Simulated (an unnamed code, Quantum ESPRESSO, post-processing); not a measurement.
# Zr2NOS MXene, 1 layer against a metal electrode, part 3 of 4

How does the Fermi level of Zr2NOS MXene, 1 layer move as charge is added against a counter-electrode?

Quantum ESPRESSO 7.5; plane-wave DFT, PBE, GBRV ultrasoft pseudopotentials; geometry by the unnamed code with PAW datasets.

So far. Step 3 (Self-consistent run: charge -0.0269 e): Gauss's law asks for a slope of 180.95 q/A = -0.504 eV/Å in the gap; the run gives -0.503. Step 4 (Self-consistent run: charge -0.0134 e): The electrode's potential over the Fermi level goes from 2.156 to 3.337 eV, the far face's from 5.693 to 5.688 eV.

### 5. SCF with pw.x

Input file q2.in:

```
&control
  prefix = 'q2'
  outdir = './out'
  pseudo_dir = './pseudo'
  calculation = 'scf'
  tprnfor = .true.
/
&system
  ibrav = 0
  nat = 5
  ntyp = 4
  ecutwfc = 40
  ecutrho = 200
  occupations = 'smearing'
  smearing = 'fd'
  degauss = 0.004
  assume_isolated = 'esm'
  esm_bc = 'bc3'
  tot_charge = 0.0
/
&electrons
  conv_thr = 1e-08
  mixing_beta = 0.4
  electron_maxstep = 120
  mixing_mode = 'local-TF'
  startingpot = 'file'
/
ATOMIC_SPECIES
  S   32.0600  s_pbe_v1.4.uspp.F.UPF
  Zr  91.2240  zr_pbe_v1.uspp.F.UPF
  N   14.0070  n_pbe_v1.2.uspp.F.UPF
  O   15.9990  o_pbe_v1.2.uspp.F.UPF
CELL_PARAMETERS angstrom
  3.33852999337272 0.00000000000000 -0.00000000000000
  -1.66926499668636 2.89125178555707 0.00000000000000
  -0.00000000000000 -0.00000000000000 21.63652604580000
ATOMIC_POSITIONS crystal
  S   0.333333333333 0.666666666667 0.018387287465
  Zr  0.666666666667 0.333333333333 0.092571051132
  N   -0.000000000000 0.000000000000 0.155825358760
  Zr  0.333333333333 0.666666666667 0.215822871903
  O   0.666666666667 0.333333333333 0.258921555336
K_POINTS automatic
  24 24 1 0 0 0
```

Started as:

```
> cp -r out/q1.save out/q2.save
> OMP_NUM_THREADS=1 mpirun -n 4 pw.x -nk 4 -in q2.in > q2.out
```

The log of the run:

```text
[banner, memory and clock lines left out]
Program PWSCF v.7.5 starts
[...]
Message from routine setup:
[...]
number of electrons       =        41.00
     number of Kohn-Sham states=           25
     kinetic-energy cutoff     =      40.0000  Ry
     charge density cutoff     =     200.0000  Ry
[...]
number of k points=    61  Fermi-Dirac smearing, width (Ry)=  0.0040
[...]
Dense  grid:    67391 G-vectors     FFT dimensions: (  30,  30, 192)
[...]
The initial density is read from file :
[...]
negative rho (up, down):  1.252E-01 0.000E+00
     Starting wfcs are   38 randomized atomic wfcs
[...]
negative rho (up, down):  1.252E-01 0.000E+00
[...]
estimated scf accuracy    <       0.01741432 Ry
[...]
negative rho (up, down):  1.256E-01 0.000E+00
[...]
estimated scf accuracy    <       0.01176525 Ry
[...]
negative rho (up, down):  1.256E-01 0.000E+00
[...]
estimated scf accuracy    <       0.00063554 Ry
[...]
negative rho (up, down):  1.254E-01 0.000E+00
[...]
estimated scf accuracy    <       0.00093244 Ry
[...]
negative rho (up, down):  1.251E-01 0.000E+00
[...]
estimated scf accuracy    <       0.00043176 Ry
[...]
negative rho (up, down):  1.251E-01 0.000E+00
[...]
estimated scf accuracy    <       0.00006738 Ry
[...]
negative rho (up, down):  1.251E-01 0.000E+00
[...]
estimated scf accuracy    <       0.00008378 Ry
[...]
negative rho (up, down):  1.250E-01 0.000E+00
[...]
estimated scf accuracy    <       0.00002501 Ry
[...]
negative rho (up, down):  1.250E-01 0.000E+00
[...]
estimated scf accuracy    <       0.00017963 Ry
[...]
negative rho (up, down):  1.250E-01 0.000E+00
[...]
estimated scf accuracy    <       0.00010362 Ry
[...]
negative rho (up, down):  1.250E-01 0.000E+00
[...]
estimated scf accuracy    <       0.00003996 Ry
[...]
negative rho (up, down):  1.251E-01 0.000E+00
[...]
estimated scf accuracy    <       0.00003199 Ry
[...]
negative rho (up, down):  1.251E-01 0.000E+00
[...]
estimated scf accuracy    <       0.00002852 Ry
[...]
negative rho (up, down):  1.251E-01 0.000E+00
[...]
estimated scf accuracy    <       0.00001595 Ry
[...]
negative rho (up, down):  1.252E-01 0.000E+00
[...]
estimated scf accuracy    <       0.00000193 Ry
[...]
negative rho (up, down):  1.252E-01 0.000E+00
[...]
estimated scf accuracy    <       0.00000238 Ry
[...]
negative rho (up, down):  1.252E-01 0.000E+00
[...]
estimated scf accuracy    <       0.00000197 Ry
[...]
negative rho (up, down):  1.253E-01 0.000E+00
[...]
estimated scf accuracy    <       0.00000103 Ry
[...]
negative rho (up, down):  1.253E-01 0.000E+00
[...]
estimated scf accuracy    <       0.00000089 Ry
[...]
negative rho (up, down):  1.253E-01 0.000E+00
[...]
estimated scf accuracy    <       0.00000018 Ry
[...]
negative rho (up, down):  1.253E-01 0.000E+00
[...]
estimated scf accuracy    <       0.00000009 Ry
[...]
negative rho (up, down):  1.253E-01 0.000E+00
[...]
estimated scf accuracy    <       0.00000003 Ry
[...]
negative rho (up, down):  1.253E-01 0.000E+00
[...]
estimated scf accuracy    <       0.00000003 Ry
[...]
negative rho (up, down):  1.253E-01 0.000E+00
[...]
the Fermi energy is    -4.5154 ev
!    total energy              =    -275.44750828 Ry
     estimated scf accuracy    <          2.8E-09 Ry
     smearing contrib. (-TS)   =      -0.00107039 Ry
     internal energy E=F+TS    =    -275.44643789 Ry
[...]
one-electron contribution =  -15173.65838964 Ry
     hartree contribution      =    7581.76000850 Ry
     xc contribution           =     -56.85692224 Ry
     ewald contribution        =    7373.30886549 Ry
     convergence has been achieved in  24 iterations
     negative rho (up, down):  1.253E-01 0.000E+00
[...]
Total force =     0.001699     Total SCF correction =     0.000128
[...]
```

Read from the output:

| Quantity | Value |
| --- | --- |
| Fermi energy | -4.515 eV |
| vacuum line at the lower end of the cell, over the Fermi level | 5.685 eV |
| slope of the potential above | 3.63e-5 eV/Å |
| vacuum line at the upper end of the cell, over the Fermi level | 4.515 eV |

The run needed 24 iterations to bring the estimated error under 1e-08 Ry.

The electrode's potential over the Fermi level goes from 3.337 to 4.515 eV, the far face's from 5.688 to 5.685 eV.

### 6. SCF with pw.x: charge 0.0134 e

q3.in, as its differences from the input of step 5:

```diff
@@ -1,3 +1,3 @@
 &control
-  prefix = 'q2'
+  prefix = 'q3'
   outdir = './out'
@@ -18,3 +18,3 @@
   esm_bc = 'bc3'
-  tot_charge = 0.0
+  tot_charge = 0.0134
 /
```

Started as:

```
> cp -r out/q2.save out/q3.save
> OMP_NUM_THREADS=1 mpirun -n 4 pw.x -nk 4 -in q3.in > q3.out
```

The log of the run:

```text
[banner, memory and clock lines left out]
Program PWSCF v.7.5 starts
[...]
Message from routine setup:
[...]
number of electrons       =        40.99
     number of Kohn-Sham states=           25
     kinetic-energy cutoff     =      40.0000  Ry
     charge density cutoff     =     200.0000  Ry
[...]
number of k points=    61  Fermi-Dirac smearing, width (Ry)=  0.0040
[...]
Dense  grid:    67391 G-vectors     FFT dimensions: (  30,  30, 192)
[...]
The initial density is read from file :
[...]
negative rho (up, down):  1.253E-01 0.000E+00
     Starting wfcs are   38 randomized atomic wfcs
[...]
negative rho (up, down):  1.253E-01 0.000E+00
[...]
estimated scf accuracy    <       0.01694859 Ry
[...]
negative rho (up, down):  1.257E-01 0.000E+00
[...]
estimated scf accuracy    <       0.01151628 Ry
[...]
negative rho (up, down):  1.256E-01 0.000E+00
[...]
estimated scf accuracy    <       0.00063890 Ry
[...]
negative rho (up, down):  1.254E-01 0.000E+00
[...]
estimated scf accuracy    <       0.00090737 Ry
[...]
negative rho (up, down):  1.251E-01 0.000E+00
[...]
estimated scf accuracy    <       0.00043165 Ry
[...]
negative rho (up, down):  1.251E-01 0.000E+00
[...]
estimated scf accuracy    <       0.00005922 Ry
[...]
negative rho (up, down):  1.251E-01 0.000E+00
[...]
estimated scf accuracy    <       0.00008546 Ry
[...]
negative rho (up, down):  1.250E-01 0.000E+00
[...]
estimated scf accuracy    <       0.00002750 Ry
[...]
negative rho (up, down):  1.250E-01 0.000E+00
[...]
estimated scf accuracy    <       0.00026607 Ry
[...]
negative rho (up, down):  1.250E-01 0.000E+00
[...]
estimated scf accuracy    <       0.00019870 Ry
[...]
negative rho (up, down):  1.250E-01 0.000E+00
[...]
estimated scf accuracy    <       0.00010094 Ry
[...]
negative rho (up, down):  1.251E-01 0.000E+00
[...]
estimated scf accuracy    <       0.00008559 Ry
[...]
negative rho (up, down):  1.252E-01 0.000E+00
[...]
estimated scf accuracy    <       0.00001561 Ry
[...]
negative rho (up, down):  1.251E-01 0.000E+00
[...]
estimated scf accuracy    <       0.00001057 Ry
[...]
negative rho (up, down):  1.251E-01 0.000E+00
[...]
estimated scf accuracy    <       0.00000264 Ry
[...]
negative rho (up, down):  1.252E-01 0.000E+00
[...]
estimated scf accuracy    <       0.00000111 Ry
[...]
negative rho (up, down):  1.252E-01 0.000E+00
[...]
estimated scf accuracy    <       0.00000053 Ry
[...]
negative rho (up, down):  1.253E-01 0.000E+00
[...]
estimated scf accuracy    <       0.00000044 Ry
[...]
negative rho (up, down):  1.253E-01 0.000E+00
[...]
estimated scf accuracy    <       0.00000011 Ry
[...]
negative rho (up, down):  1.253E-01 0.000E+00
[...]
estimated scf accuracy    <       0.00000003 Ry
[...]
negative rho (up, down):  1.253E-01 0.000E+00
[...]
estimated scf accuracy    <       0.00000001 Ry
[...]
negative rho (up, down):  1.253E-01 0.000E+00
[...]
estimated scf accuracy    <       0.00000004 Ry
[...]
negative rho (up, down):  1.253E-01 0.000E+00
[...]
estimated scf accuracy    <       0.00000002 Ry
[...]
negative rho (up, down):  1.253E-01 0.000E+00
[...]
estimated scf accuracy    <       0.00000001 Ry
[...]
negative rho (up, down):  1.253E-01 0.000E+00
[...]
estimated scf accuracy    <       0.00000002 Ry
[...]
negative rho (up, down):  1.253E-01 0.000E+00
[...]
estimated scf accuracy    <       0.00000001 Ry
[...]
negative rho (up, down):  1.253E-01 0.000E+00
[...]
the Fermi energy is    -5.7015 ev
!    total energy              =    -275.44247365 Ry
     estimated scf accuracy    <          5.0E-09 Ry
     smearing contrib. (-TS)   =      -0.00105382 Ry
     internal energy E=F+TS    =    -275.44141983 Ry
[...]
one-electron contribution =  -15170.12055116 Ry
     hartree contribution      =    7578.21829738 Ry
     xc contribution           =     -56.84803154 Ry
     ewald contribution        =    7373.30886549 Ry
     convergence has been achieved in  27 iterations
     negative rho (up, down):  1.253E-01 0.000E+00
[...]
Total force =     0.005646     Total SCF correction =     0.000316
[...]
```

Read from the output:

- Fermi energy: -5.702 eV
- vacuum line at the lower end of the cell, over the Fermi level: 5.683 eV
- slope of the potential above: 0.2506 eV/Å
- vacuum line at the upper end of the cell, over the Fermi level: 5.701 eV

The electrode's potential over the Fermi level goes from 4.515 to 5.701 eV, the far face's from 5.685 to 5.683 eV.

### 7. Ground state: charge 0.0269 e

q4.in, as its differences from the input of step 6:

```diff
@@ -1,3 +1,3 @@
 &control
-  prefix = 'q3'
+  prefix = 'q4'
   outdir = './out'
@@ -18,3 +18,3 @@
   esm_bc = 'bc3'
-  tot_charge = 0.0134
+  tot_charge = 0.0269
 /
```

Started as:

```
> cp -r out/q3.save out/q4.save
> OMP_NUM_THREADS=1 mpirun -n 4 pw.x -nk 4 -in q4.in > q4.out
```

The log of the run:

```text
[banner, memory and clock lines left out]
Program PWSCF v.7.5 starts
[...]
Message from routine setup:
[...]
number of electrons       =        40.97
     number of Kohn-Sham states=           25
     kinetic-energy cutoff     =      40.0000  Ry
     charge density cutoff     =     200.0000  Ry
[...]
number of k points=    61  Fermi-Dirac smearing, width (Ry)=  0.0040
[...]
Dense  grid:    67391 G-vectors     FFT dimensions: (  30,  30, 192)
[...]
The initial density is read from file :
[...]
negative rho (up, down):  1.253E-01 0.000E+00
     Starting wfcs are   38 randomized atomic wfcs
[...]
negative rho (up, down):  1.253E-01 0.000E+00
[...]
estimated scf accuracy    <       0.01677209 Ry
[...]
negative rho (up, down):  1.256E-01 0.000E+00
[...]
estimated scf accuracy    <       0.01141529 Ry
[...]
negative rho (up, down):  1.255E-01 0.000E+00
[...]
estimated scf accuracy    <       0.00065256 Ry
[...]
negative rho (up, down):  1.254E-01 0.000E+00
[...]
estimated scf accuracy    <       0.00090439 Ry
[...]
negative rho (up, down):  1.251E-01 0.000E+00
[...]
estimated scf accuracy    <       0.00043318 Ry
[...]
negative rho (up, down):  1.251E-01 0.000E+00
[...]
estimated scf accuracy    <       0.00005729 Ry
[...]
negative rho (up, down):  1.251E-01 0.000E+00
[...]
estimated scf accuracy    <       0.00008661 Ry
[...]
negative rho (up, down):  1.251E-01 0.000E+00
[...]
estimated scf accuracy    <       0.00003064 Ry
[...]
negative rho (up, down):  1.250E-01 0.000E+00
[...]
estimated scf accuracy    <       0.00035738 Ry
[...]
negative rho (up, down):  1.251E-01 0.000E+00
[...]
estimated scf accuracy    <       0.00029808 Ry
[...]
negative rho (up, down):  1.251E-01 0.000E+00
[...]
estimated scf accuracy    <       0.00016179 Ry
[...]
negative rho (up, down):  1.252E-01 0.000E+00
[...]
estimated scf accuracy    <       0.00013093 Ry
[...]
negative rho (up, down):  1.252E-01 0.000E+00
[...]
estimated scf accuracy    <       0.00000784 Ry
[...]
negative rho (up, down):  1.251E-01 0.000E+00
[...]
estimated scf accuracy    <       0.00000802 Ry
[...]
negative rho (up, down):  1.252E-01 0.000E+00
[...]
estimated scf accuracy    <       0.00000169 Ry
[...]
negative rho (up, down):  1.252E-01 0.000E+00
[...]
estimated scf accuracy    <       0.00001158 Ry
[...]
negative rho (up, down):  1.252E-01 0.000E+00
[...]
estimated scf accuracy    <       0.00000079 Ry
[...]
negative rho (up, down):  1.253E-01 0.000E+00
[...]
estimated scf accuracy    <       0.00000059 Ry
[...]
negative rho (up, down):  1.253E-01 0.000E+00
[...]
estimated scf accuracy    <       0.00000026 Ry
[...]
negative rho (up, down):  1.253E-01 0.000E+00
[...]
estimated scf accuracy    <       0.00000016 Ry
[...]
negative rho (up, down):  1.254E-01 0.000E+00
[...]
estimated scf accuracy    <       0.00000029 Ry
[...]
negative rho (up, down):  1.254E-01 0.000E+00
[...]
estimated scf accuracy    <       0.00000020 Ry
[...]
negative rho (up, down):  1.254E-01 0.000E+00
[...]
estimated scf accuracy    <       0.00000001 Ry
[...]
negative rho (up, down):  1.254E-01 0.000E+00
[...]
estimated scf accuracy    <       0.00000002 Ry
[...]
negative rho (up, down):  1.254E-01 0.000E+00
[...]
estimated scf accuracy    <       0.00000002 Ry
[...]
negative rho (up, down):  1.254E-01 0.000E+00
[...]
estimated scf accuracy    <       0.00000005 Ry
[...]
negative rho (up, down):  1.254E-01 0.000E+00
[...]
estimated scf accuracy    <       0.00000003 Ry
[...]
negative rho (up, down):  1.254E-01 0.000E+00
[...]
estimated scf accuracy    <       0.00000001 Ry
[...]
negative rho (up, down):  1.254E-01 0.000E+00
[...]
estimated scf accuracy    <       0.00000001 Ry
[...]
negative rho (up, down):  1.254E-01 0.000E+00
[...]
the Fermi energy is    -6.9018 ev
!    total energy              =    -275.43621930 Ry
     estimated scf accuracy    <          5.7E-09 Ry
     smearing contrib. (-TS)   =      -0.00103637 Ry
     internal energy E=F+TS    =    -275.43518293 Ry
[...]
one-electron contribution =  -15166.53976682 Ry
     hartree contribution      =    7574.63471689 Ry
     xc contribution           =     -56.83899849 Ry
     ewald contribution        =    7373.30886549 Ry
     convergence has been achieved in  30 iterations
     negative rho (up, down):  1.254E-01 0.000E+00
[...]
Total force =     0.012687     Total SCF correction =     0.000336
[...]
```

Numbers from this step:

```
Fermi energy                                                   : -6.902 eV
vacuum line at the lower end of the cell, over the Fermi level : 5.676 eV
slope of the potential above                                   : 0.5030 eV/Å
vacuum line at the upper end of the cell, over the Fermi level : 6.901 eV
```

The electrode's potential over the Fermi level goes from 5.701 to 6.901 eV, the far face's from 5.683 to 5.676 eV.

### 8. Self-consistent run: charge 0.0538 e

q5.in, as its differences from the input of step 7:

```diff
@@ -1,3 +1,3 @@
 &control
-  prefix = 'q4'
+  prefix = 'q5'
   outdir = './out'
@@ -18,3 +18,3 @@
   esm_bc = 'bc3'
-  tot_charge = 0.0269
+  tot_charge = 0.0538
 /
```

Started as:

```
> cp -r out/q4.save out/q5.save
> OMP_NUM_THREADS=1 mpirun -n 4 pw.x -nk 4 -in q5.in > q5.out
```

The log of the run:

```text
[banner, memory and clock lines left out]
Program PWSCF v.7.5 starts
[...]
Message from routine setup:
[...]
number of electrons       =        40.95
     number of Kohn-Sham states=           25
     kinetic-energy cutoff     =      40.0000  Ry
     charge density cutoff     =     200.0000  Ry
[...]
number of k points=    61  Fermi-Dirac smearing, width (Ry)=  0.0040
[...]
Dense  grid:    67391 G-vectors     FFT dimensions: (  30,  30, 192)
[...]
The initial density is read from file :
[...]
negative rho (up, down):  1.253E-01 0.000E+00
     Starting wfcs are   38 randomized atomic wfcs
[...]
negative rho (up, down):  1.253E-01 0.000E+00
[...]
estimated scf accuracy    <       0.05885238 Ry
[...]
negative rho (up, down):  1.264E-01 0.000E+00
[...]
estimated scf accuracy    <       0.04109752 Ry
[...]
negative rho (up, down):  1.261E-01 0.000E+00
[...]
estimated scf accuracy    <       0.00286774 Ry
[...]
negative rho (up, down):  1.259E-01 0.000E+00
[...]
estimated scf accuracy    <       0.00095464 Ry
[...]
negative rho (up, down):  1.252E-01 0.000E+00
[...]
estimated scf accuracy    <       0.00055711 Ry
[...]
negative rho (up, down):  1.251E-01 0.000E+00
[...]
estimated scf accuracy    <       0.00025171 Ry
[...]
negative rho (up, down):  1.250E-01 0.000E+00
[...]
estimated scf accuracy    <       0.00009607 Ry
[...]
negative rho (up, down):  1.250E-01 0.000E+00
[...]
estimated scf accuracy    <       0.00006975 Ry
[...]
negative rho (up, down):  1.251E-01 0.000E+00
[...]
estimated scf accuracy    <       0.00003955 Ry
[...]
negative rho (up, down):  1.251E-01 0.000E+00
[...]
estimated scf accuracy    <       0.00002721 Ry
[...]
negative rho (up, down):  1.251E-01 0.000E+00
[...]
estimated scf accuracy    <       0.00001816 Ry
[...]
negative rho (up, down):  1.251E-01 0.000E+00
[...]
estimated scf accuracy    <       0.00001101 Ry
[...]
negative rho (up, down):  1.252E-01 0.000E+00
[...]
estimated scf accuracy    <       0.00000555 Ry
[...]
negative rho (up, down):  1.252E-01 0.000E+00
[...]
estimated scf accuracy    <       0.00000120 Ry
[...]
negative rho (up, down):  1.253E-01 0.000E+00
[...]
estimated scf accuracy    <       0.00000101 Ry
[...]
negative rho (up, down):  1.254E-01 0.000E+00
[...]
estimated scf accuracy    <       0.00000051 Ry
[...]
negative rho (up, down):  1.254E-01 0.000E+00
[...]
estimated scf accuracy    <       0.00000013 Ry
[...]
negative rho (up, down):  1.254E-01 0.000E+00
[...]
estimated scf accuracy    <       0.00000008 Ry
[...]
negative rho (up, down):  1.254E-01 0.000E+00
[...]
estimated scf accuracy    <       0.00000004 Ry
[...]
negative rho (up, down):  1.254E-01 0.000E+00
[...]
the Fermi energy is    -9.3065 ev
!    total energy              =    -275.42019655 Ry
     estimated scf accuracy    <          9.7E-09 Ry
     smearing contrib. (-TS)   =      -0.00100104 Ry
     internal energy E=F+TS    =    -275.41919551 Ry
[...]
one-electron contribution =  -15159.36915335 Ry
     hartree contribution      =    7567.46163302 Ry
     xc contribution           =     -56.82054067 Ry
     ewald contribution        =    7373.30886549 Ry
     convergence has been achieved in  20 iterations
     negative rho (up, down):  1.254E-01 0.000E+00
[...]
Total force =     0.026945     Total SCF correction =     0.000213
[...]
```

This step gave:

```
Fermi energy                                                   : -9.306 eV
vacuum line at the lower end of the cell, over the Fermi level : 5.671 eV
slope of the potential above                                   : 1.006 eV/Å
vacuum line at the upper end of the cell, over the Fermi level : 9.305 eV
```

The electrode's potential over the Fermi level goes from 6.901 to 9.305 eV, the far face's from 5.676 to 5.671 eV.

Gauss's law asks for a slope of 180.95 q/A = 1.009 eV/Å in the gap; the run gives 1.006.

Each curve counts from the Fermi level of its own run.

The potential energy (potential at -0.0269 e) oscillates, so the rows of the table below give means over windows of 2 Å about each position, cut where the curve ends. Its maxima inside the range that stand out by 2 % of the span (Å: eV): 1.1: -5.38, 2.9: -5.87, 3.8: -7.17, 7.1: 3.87. Its minima: 0.5: -11.6, 2.0: -25.4, 3.4: -9.66, 4.6: -26.0.

The runs together. Potential energy against z; means over each step:

```tsv
z (Å)	potential at -0.0269 e (eV)	potential at -0.0134 e (eV)	potential at 0 e (eV)	potential at 0.0134 e (eV)	potential at 0.0269 e (eV)	potential at 0.0538 e (eV)
-10	5.69	5.69	5.69	5.68	5.68	5.67
-8	5.69	5.69	5.69	5.68	5.68	5.67
-6	5.69	5.69	5.69	5.68	5.68	5.67
-4	5.69	5.69	5.68	5.68	5.68	5.67
-2	5.61	5.61	5.60	5.60	5.59	5.59
0	-3.65	-3.66	-3.66	-3.66	-3.67	-3.67
2	-14.3	-14.3	-14.3	-14.3	-14.3	-14.3
4	-14.5	-14.5	-14.5	-14.4	-14.4	-14.4
6	-4.46	-4.37	-4.28	-4.18	-4.09	-3.89
8	3.54	4.01	4.49	4.97	5.46	6.44
10	2.64	3.58	4.52	5.46	6.42	8.33
```

### 9. Potential against charge, and the capacitance

Numbers from this step:

```
mean capacitance (straight-line fit) : 1.873 μF/cm²
effective gap ε₀/C                   : 4.726 Å
```

Electrode's potential less the Fermi level against charge of the slab:

```tsv
charge of the slab (1e13 e/cm²)	electrode's potential less the Fermi level (eV)
-2.79	2.16
-1.39	3.34
0.00	4.52
1.39	5.70
2.79	6.90
5.57	9.31
```

Table of differential capacitance by charge of the slab:

```tsv
charge of the slab (1e13 e/cm²)	differential capacitance (μF/cm²)
-2.09	1.90
-0.69	1.89
0.69	1.88
2.09	1.87
4.18	1.86
```

[end of part 3 of 4]

[Logs are printed without paths, hosts, clocks, repeated set-up lines and the standing remarks that a program may print on its own settings, such as how far it seeks lower states.]

[Hosts, paths, dates, database ids (printed as entryN), source tags and the programs' standing remarks are cut or masked in the printed files.]

[Maps of the electrostatic potential energy from the unnamed code leave out the sawtooth potential of an applied field or a dipole correction, so their vacuum need not be flat; planar profiles and work functions include it.]
